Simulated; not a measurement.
# PtSe2 monolayer (1T): phonons and vibrational spectra, part 2 of 3

Aim: the vibrations of PtSe2 monolayer (1T), their spectra, and whether the structure is stable.

DFT PBEsol, scalar-relativistic, plane waves, PAW; PAW set soft_1.

So far. Step 4 (Tight relaxation): The largest force component left is 0.078 meV/Å, within the tolerances set.

## (5) Zone-centre response

The zone centre comes first: it holds the modes that light can see, as far as symmetry allows. The response to a homogeneous field gives the Born charges and the dielectric tensor, and its change with displacement the Raman tensors.

The input, input.yaml:

```yaml
crystal:
  lattice:
    - [3.7002575371, 0.0, 0.0]
    - [-1.8501287686, 3.2045170277, 0.0]
    - [0.0, 0.0, 29.9272]
  atoms:
    - { symbol: Pt, position: [0.0, 0.0, 0.3341441899] }
    - { symbol: Se, position: [0.3333333333, 0.6666666667, 0.3774293408] }
    - { symbol: Se, position: [0.6666666667, 0.3333333333, 0.290859039] }
  periodic: [true, true, false]
kpoints:
  mp_grid: { grid: [12, 12, 1] }
hamiltonian:
  xc: pbesol
  pseudopotentials: { kind: paw, paw: { folder: soft_1 }, xc_functional: pbe }
scf:
  occupations: { method: fixed }
output:
  eigenvalues: true
phonons:
  method: dfpt
  dielectric: true
  raman: true
```

On the command line:

```
dft run input.yaml --threads 4 --pin off --max-ram 16384MiB --backend cpu --events-out ev --progress --plain --runs-dir out
```

Numbers of over 12 decimals in the logs are rounded to 6 here.

Log:

```text
Warning: phonons.dielectric: true without phonons.rigid_motions: the static dielectric tensor ε⁰ will be withheld (ε∞, Z* and the rows of modes are given); for a crystal or a slab, whose only rigid motions are the translations, set phonons.rigid_motions: translations
Warning: crystal.symmetry: narrowed to the stabiliser of the run's FFT grids — unitary ops 12 → 6. A phonons.method: dfpt run fills in the rows of the dynamical matrix that it does not solve by its symmetry operations, which is exact only for operations that map its FFT grids onto themselves: filled in by any other, the frequencies could depend on the order in which like atoms are typed, or, by more than the grids' own error, on where the crystal sits among the grids' points. Excluded: 6 operations. The run can therefore solve more perturbations, solve them on more k-points, or both, and cost more. [rest of the remark cut]
[...]
Crystal: 3 atoms, lattice volume = 354.863 Å³
Basis set: ecut = 420 eV, 6965 PW (Γ), exchange–correlation on 50×50×432 points (8 copies of the dense FFT grid, shifted against one another)
Bands: 30, of which v1, the nominal top of the filled ones, is band 25 counted from 1 (24 counted from 0)
Symmetry: 12 space group operations
k-points: 43 of 144 (irreducible under 2 space group operations, time reversal used)
[...]
SCF iter   1: F=—  HF=-23235.817033 eV  |F-HF|=—  |Δ(HF+E_count)|=         —  Δρ=3.42e-2  dr2=4.47e0  ethr=3.10e-3  ⟨swp⟩=6.5  Hψ=5449  notcnv=0  defer=127
[...]
SCF iter  11: F=-23234.923124 eV  HF=-23234.923124 eV  |F-HF|=5.82e-11  |Δ(HF+E_count)|=  3.57e-10  Δρ=4.96e-8  dr2=1.14e-11  ethr=1.00e-12  ⟨swp⟩=27.6  Hψ=12985  notcnv=0
SCF 1 converged in 11 iterations: F = -23234.923124 eV  dr2 = 1.14e-11
[...]
DFPT response loops at Γ: preconditioner auto → none (the input reference at scf.mixing.eps_inf says where Resta's filter doesn't serve); β = 0.50; Broyden in place of MSR1
── the response to a field inside a basis, on 16×16×2 k-points: an SCF that follows is theirs, and a resumed run solves both again ──
Bands: 26, of which v1, the nominal top of the filled ones, is band 25 counted from 1 (24 counted from 0)
k-points: 136 of 512 (irreducible under 2 space group operations, time reversal used)
[...]
Eigensolver: Dense (136 Hₖ)
SCF iter   1: F=—  HF=-23234.909500 eV  |F-HF|=—  |Δ(HF+E_count)|=         —  Δρ=9.91e-5  dr2=7.65e-6  ethr=1.00e-1
[...]
SCF iter   6: F=-23234.909505 eV  HF=-23234.909505 eV  |F-HF|=7.06e-10  |Δ(HF+E_count)|=   1.22e-8  Δρ=1.46e-7  dr2=7.78e-11  ethr=4.79e-12
SCF 1 converged in 6 iterations: F = -23234.909505 eV  dr2 = 7.78e-11
[...]
SCF converged after 11 iterations
Free energy (F): -23234.923124 eV
[...]
Internal energy: -23234.923124 eV  (E = F + TS)
E sigma→0 (E₀):  -23234.923124 eV
Fermi energy:    -5.730635 eV
[...]
--- Band table (eV; the first three rows and the last of 43) ---
  k-point 0: bands = [... 21 lower, -6.9642, -6.3560, -5.7343, -5.7343, -2.6484, -2.6484, -1.0970 (-1.0970°), -0.4974, ... 1 higher]
  k-point 1: bands = [... 21 lower, -7.2285, -6.2168, -5.7766, -5.7306, -3.1812, -2.7713, -0.8288 (-0.8290°), -0.2980, ... 1 higher]
  k-point 2: bands = [... 21 lower, -7.7126, -5.9528, -5.8912, -5.8065, -4.0502, -2.9905, -0.2718 (-0.2725°), 0.0169, ... 1 higher]
  k-point 42: bands = [... 21 lower, -8.0246, -7.6902, -7.1669, -6.1588, -4.1780, -3.4356, 0.4374, 1.2255, ... 1 higher]
  ° read free of the cell's end (the report's vacuum.weakly_bound_levels)
--- Phonons (Γ-DFPT): 6 representative perturbations + reference, on 43 of 144 k-points (Σ response iterations 30) ---
  ASR residual: 1.797e-4 → 0.000e0 eV/Å²; symmetrization residual: 1.564e-4 eV/Å²
  The last average, over the group as it would stand without the narrowing to the FFT grids, took up to 8.867e-6 eV/Å² of the zone centre's force constants
  ASR residual per site (eV/Å²): 1.80e-4 5.42e-5 5.32e-5
  Γ frequencies (cm⁻¹): 0.00 0.00 0.00 178.41 178.41 204.67 225.12 225.12 230.36
  ε∞ (high-frequency dielectric tensor):
        4.274851    -0.000000    -0.000000
        0.000000     4.274851    -0.000000
       -0.000000    -0.000000     1.162693
  α∞ (the layer's polarisability for a field applied outside it; Å, Gaussian; ε∞ is over the cell's 29.927 Å):
        7.799158    -0.000000    -0.000000
        0.000000     7.799158    -0.000000
       -0.000000    -0.000000     0.387458
  ε⁰ (static dielectric tensor): not given — the deck does not say what the cell's rigid motions are, and on a molecule in a box or a wire the rigid rotations would enter the sum over the modes at Γ. For a crystal or a slab, whose only rigid motions are the translations, set phonons.rigid_motions: translations.
  Born effective charges Z* (e; rows j = field, columns β = displacement):
    site 0:
         2.13852    0.00000    0.00000
         0.00000    2.13852    0.00000
        -0.00000   -0.00000   -0.02063
    site 1:
        -1.06926   -0.00000   -0.00000
        -0.00000   -1.06926   -0.00000
         0.00000    0.00000    0.01031
    site 2:
        -1.06926   -0.00000   -0.00000
        -0.00000   -1.06926   -0.00000
         0.00000    0.00000    0.01031
  Z* charge neutrality: 2.686e-3 e pre-enforcement
  solved inside a basis spanned on kpoints, on 16×16×2 k-points: ε∞ is read to err by 1.5e-2, Z* by 2.1e-2 e (field_mesh: kpoints solves on kpoints); Z* is corrected for what the basis lacks
  Raman tensors (in the event stream and the table raman_tensors.tsv): an entry may err by 4.3e0 Å², one of the second-order susceptibility by 6.4e-20 pm/V (basis, points and sum rule); their sum over the sites missed zero by 7.105e-15 Å² ahead of its enforcement
  optical modes at Γ without the LO–TO term, one row a degenerate level:
      ω (cm⁻¹)  modes    IR ((D/Å)²/amu)  static Raman (Å⁴/amu)  depolarisation
        178.41      2             0.0000              1709.2216           0.750
        204.67      1             0.0000                 8.5619           0.053
        225.12      2             2.4177                 0.0000               —
        230.36      1             0.0001                 0.0000               —
```

It took 22 min on 4 threads of Arm Neoverse V1, shared host; peak memory 3.9 GiB.

The column dr2 measures how far the density is from self-consistency, as an energy; F and HF (Harris–Foulkes) agree once it is small.

Numbers from this step:

```yaml
sum_rule_residual_before_enforcement: 1.80e-4 eV/Å²
miss_of_the_charge_sum_rule: 0.002686 e
estimated_error_of_the_dielectric_tensor: 0.01470
estimated_error_of_the_born_charges: 0.02056 e
point_group: -3m
highest_optical_mode_at_the_zone_centre_no_lo_to_term: 230.4 cm⁻¹
lowest_optical_zone_centre_mode: 178.4 cm⁻¹
largest_born_charge_third_of_the_trace: 1.419 e
```

Without the LO-TO term. Patterns of degenerate modes are one choice out of their space. The modes at Γ (shares of kinetic energy by element, %):

```
mode  frequency (cm⁻¹)  symmetry  Pt %  Se %
   1               0.0  acoustic    55    45
   2               0.0  acoustic    55    45
   3               0.0  acoustic    55    45
   4             178.4        Eg     0   100
   5             178.4        Eg     0   100
   6             204.7       A1g     0   100
   7             225.1        Eu    45    55
   8             225.1        Eu    45    55
   9             230.4       A2u    45    55
```

Displacements in mode 4 (178.4 cm⁻¹), the largest set to 1:
```
Pt1  0.00  0.00  0.00
Se2 -0.75  1.00  0.00
Se3  0.75 -1.00  0.00
```

Displacements in mode 9 (230.4 cm⁻¹), the largest set to 1:
```
Pt1  0.00  0.00  0.81
Se2  0.00  0.00 -1.00
Se3  0.00  0.00 -1.00
```

High-frequency dielectric tensor, averaged over the cell of height 29.9 Å or as lengthened by the program, vacuum included. Tensor:

```
       x      y      z
x  4.275      0      0
y      0  4.275      0
z      0      0  1.163
```

Born charge (rows field, columns displacement) (e), principal values of the symmetric part by kind of site:

```
atom  atoms with these values    low  middle  high   mean
 Pt1                        1  -0.02    2.14  2.14   1.42
 Se2                        2  -1.07   -1.07  0.01  -0.71
```

In full for Pt1:

```
 2.14  0.00  0.00
 0.00  2.14  0.00
 0.00  0.00 -0.02
```

Transverse modes. Infrared lines, with heights relative to the strongest:

```
position (cm⁻¹)  label  relative intensity
            178     Eg                 0.0
            205    A1g                 0.0
            225     Eu                 100
            230    A2u                 0.0
```

Activity x (w_L - w)^4 (n + 1)/w, 532 nm, 300 K; the tensors are static ones, while 532 nm light lies above the computed direct gap, where resonance would change the heights. Lines of the Raman spectrum (strongest = 100):

```
position (cm⁻¹)  label  relative intensity
            178     Eg                 100
            205    A1g                 0.4
            225     Eu                 0.0
            230    A2u                 0.0
```

Before it was imposed, the acoustic sum rule was missed by 1.8e-4 eV/Å² and the charge sum rule by 0.0027 e. Small misses are needed for a sound result but don't prove that mesh and cutoff are converged. The lowest optical mode is real, 178 cm⁻¹.

(Continued in part 3 of 3.)

[Logs are printed without paths, hosts, clocks, repeated set-up lines and the standing remarks that a program may print on its own settings, such as how far it seeks lower states.]

[Hosts, paths, dates, database ids (printed as entryN), source tags and the programs' standing remarks are cut or masked in the printed files.]
